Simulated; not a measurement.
# RbH (model cell, started as wurtzite): relaxing the cell for a phonon run

Wanted: the relaxed cell of RbH (model cell, started as wurtzite).

Calculated with an electronic-structure code; DFT PBEsol, scalar-relativistic, plane waves, PAW.

Report form: the programs' logs are mostly left out.

The structure was built from a prototype and need not be the compound's stable phase.

### 1. Set-up

Symmetry: P6_3mc, No. 186, hexagonal system. The conventional cell has a = 4.482 Å, b = 4.482 Å, c = 7.319 Å, α = 90.00°, β = 90.00°, γ = 120.00°. Rb has 4 H at 2.74 Å nearest. Nearest to H lie 4 Rb at 2.74 Å. Farther neighbours are not listed.

### 2. A coarse first look

First a cheap look: the gap decides the mesh and the occupations, the pressure tells how far the cell has to move.

The input, input.yaml:

```yaml
crystal:
  lattice:
    - [4.48224, 0.0, 0.0]
    - [-2.24112, 3.88173, 0.0]
    - [0.0, 0.0, 7.3195]
  atoms:
    - { symbol: Rb, position: [0.333333, 0.666667, 0.0] }
    - { symbol: Rb, position: [0.666667, 0.333333, 0.5] }
    - { symbol: H, position: [0.333333, 0.666667, 0.375] }
    - { symbol: H, position: [0.666667, 0.333333, 0.875] }
kpoints:
  mp_grid: { grid: [6, 6, 4] }
hamiltonian:
  xc: pbesol
scf:
  occupations: { method: gaussian, width: 0.1 }
output:
  forces: true
  stress: true
  eigenvalues: true
```

The run is started by

```bash
$ dft run input.yaml --threads 4 --pin off --max-ram 7168MiB --backend cpu --events-out ev --progress --plain --runs-dir out
```

Elapsed: 2 s, on 4 threads of Intel Xeon Platinum 8488C (Sapphire Rapids), shared host; peak memory 0.44 GiB.

This step gave:

```yaml
pressure: 0.6683 GPa
gap_on_the_k_mesh: 3.439 eV
volume_per_atom: 31.84 Å³
direct_gap_on_mesh: 3.468 eV
```

The coarse mesh shows a gap of 3.44 eV and a pressure of 0.7 GPa.

### 3. Bringing the structure to rest

Harmonic phonons are second derivatives at a point where the forces vanish, and they are wanted at zero stress, so atoms and cell are relaxed first.

Edit input.yaml of step 2 so:

```diff
@@ -15,3 +15,3 @@
 scf:
-  occupations: { method: gaussian, width: 0.1 }
+  occupations: { method: gaussian, width: 0.02 }
 output:
@@ -20 +20,6 @@
   eigenvalues: true
+relax:
+  adjacent_minimum: "off"
+  f_tol: 0.005
+  max_steps: 80
+  cell: { stress_tol: 0.05 }
```

It took 10 s on 4 threads; peak memory 0.48 GiB; 37 s of CPU time.

Relaxation path:

```csv
step,energy less that of the first step (eV),largest force component (eV/Å),pressure (GPa),volume (Å³)
1,0.0000,0.0232,0.67,127.35
2,-0.0180,0.0084,0.22,132.78
3,-0.0244,0.0104,-0.06,136.66
4,-0.0329,0.0004,-0.02,135.14
5,-0.0474,0.0649,-0.03,133.11
6,-0.0927,0.0607,-0.16,130.34
7,-0.1447,0.0388,-0.11,126.49
8,-0.1113,0.1680,0.46,121.70
9,-0.1507,0.0049,-0.01,125.01
10,-0.1505,0.0104,-0.01,125.06
11,-0.1508,0.0001,0.01,124.86
12*,-0.1544,0.0001,0.03,124.86
```

Relaxation steps marked * repeat the geometry before them on a plane-wave basis chosen anew for their cell, so energy and pressure can jump there. Relaxation steps 8, 10 were tried and not accepted.

Forces are held to the 12 operations that the run works with; a distortion that breaks them can't arise in this run.

```csv
cell as run,before,after,change
a (Å),4.482,4.947,+10.4 %
b (Å),4.482,4.947,+10.4 %
c (Å),7.319,5.892,-19.5 %
volume (Å³/atom),31.84,31.21,-2.0 %
```

The atoms that moved most (Å, as changes of fractional coordinates times the final cell):

```csv
atom,dx,dy,dz,length
H3,0.000,0.000,0.368,0.368
Rb2,0.000,0.000,-0.368,0.368
Rb1,0.000,0.000,-0.368,0.368
H4,0.000,0.000,0.368,0.368
```

Final coordinates:

```xyz
4
Lattice="4.9465 0.0000 0.0000 -2.4733 4.2838 0.0000 0.0000 0.0000 5.8923" Properties=species:S:1:pos:R:3 pbc="T T T"
Rb    0.0000    2.8559   -0.3683
Rb    2.4733    1.4279    2.5778
H     0.0000    2.8559    2.5780
H     2.4733    1.4279    5.5241
```

This step gave:

* pressure: 0.02610 GPa
* gap on the k-mesh: 3.155 eV
* volume per atom: 31.21 Å³
* direct gap on mesh: 3.331 eV

In this step the volume went from 31.84 to 31.21 Å³/atom.

### 4. Relaxing to small forces for the phonons

Phonons need a cell at rest on their own settings, so the relaxation is repeated with tight tolerances on forces and stress on the k mesh and occupations of the first response run.

The input, input.yaml:

```yaml
crystal:
  lattice:
    - [4.9465056039, 0.0, 0.0]
    - [-2.4732528019, 4.2837995129, 0.0]
    - [0.0, 0.0, 5.8923430901]
  atoms:
    - { symbol: Rb, position: [0.3333333333, 0.6666666667, -0.0625090824] }
    - { symbol: Rb, position: [0.6666666667, 0.3333333333, 0.4374909176] }
    - { symbol: H, position: [0.3333333333, 0.6666666667, 0.4375090824] }
    - { symbol: H, position: [0.6666666667, 0.3333333333, 0.9375090824] }
kpoints:
  mp_grid: { grid: [6, 6, 4] }
hamiltonian:
  xc: pbesol
scf:
  occupations: { method: fixed }
output:
  forces: true
  stress: true
  eigenvalues: true
relax:
  adjacent_minimum: "off"
  f_tol: 0.001
  max_steps: 60
  cell: { stress_tol: 0.01 }
```

Elapsed: 2.1 s, on 4 threads; peak memory 0.44 GiB; 6.8 s of CPU time.

Step by step:

```csv
step,energy less that of the first step (eV),largest force component (eV/Å),pressure (GPa),volume (Å³)
1,0.0000,0.0000,0.03,124.86
2,0.0000,0.0000,0.01,125.06
3,0.0000,0.0000,0.00,125.22
4*,-0.0001,0.0000,0.00,125.22
```

Relaxation steps marked * repeat the geometry before them on a plane-wave basis chosen anew for their cell, so energy and pressure can jump there.

The run keeps the 24 symmetry operations that it works with, so distortions that break them were not tested.

```csv
"conventional cell, symmetrised",before,after,change
a (Å),4.947,4.955,+0.2 %
b (Å),4.947,4.955,+0.2 %
c (Å),5.892,5.890,-0.0 %
volume (Å³/atom),31.21,31.30,+0.3 %
```

Final coordinates:

```xyz
4
Lattice="4.9546 0.0000 0.0000 -2.4773 4.2908 0.0000 0.0000 0.0000 5.8900" Properties=species:S:1:pos:R:3 pbc="T T T"
Rb    0.0000    2.8605   -0.3681
Rb    2.4773    1.4303    2.5769
H     0.0000    2.8605    2.5769
H     2.4773    1.4303    5.5218
```

Numbers from this step:

```yaml
pressure: -4.55e-4 GPa
gap_on_the_k_mesh: 3.152 eV
volume_per_atom: 31.30 Å³
direct_gap_on_mesh: 3.330 eV
```

The forces vanish by symmetry and the pressure is 0.000 GPa, within the tolerances set. The cell now holds 31.30 Å³/atom. Within 0.01 Å the structure now has space group P6_3/mmc, not the P6_3mc of the start.

### 5. Results

```
space group after relaxation (within 0.01 Å) : P6_3/mmc
lattice constant a                           : 4.955 Å
lattice constant b                           : 4.955 Å
lattice constant c                           : 5.890 Å
volume per atom                              : 31.3 Å³
gap on the k-mesh                            : 3.15 eV
```

The forces vanish by symmetry and the pressure is 0.000 GPa, within the tolerances set. The cell now holds 31.30 Å³/atom. Within 0.01 Å the structure now has space group P6_3/mmc, not the P6_3mc of the start. The relaxation keeps the symmetry of its start, so it says nothing on stability against lower symmetry. The relaxed cell left the space group of the starting entry, even within 0.1 Å, so it may not be the phase that the entry, or a measurement on it, describes. The starting cell was built on a prototype and not taken from a measurement, so the phase need not exist.

[Logs are printed without paths, hosts, clocks, repeated set-up lines and the standing remarks that a program may print on its own settings, such as how far it seeks lower states.]

[Hosts, paths, dates, database ids (printed as entryN), source tags and the programs' standing remarks are cut or masked in the printed files.]
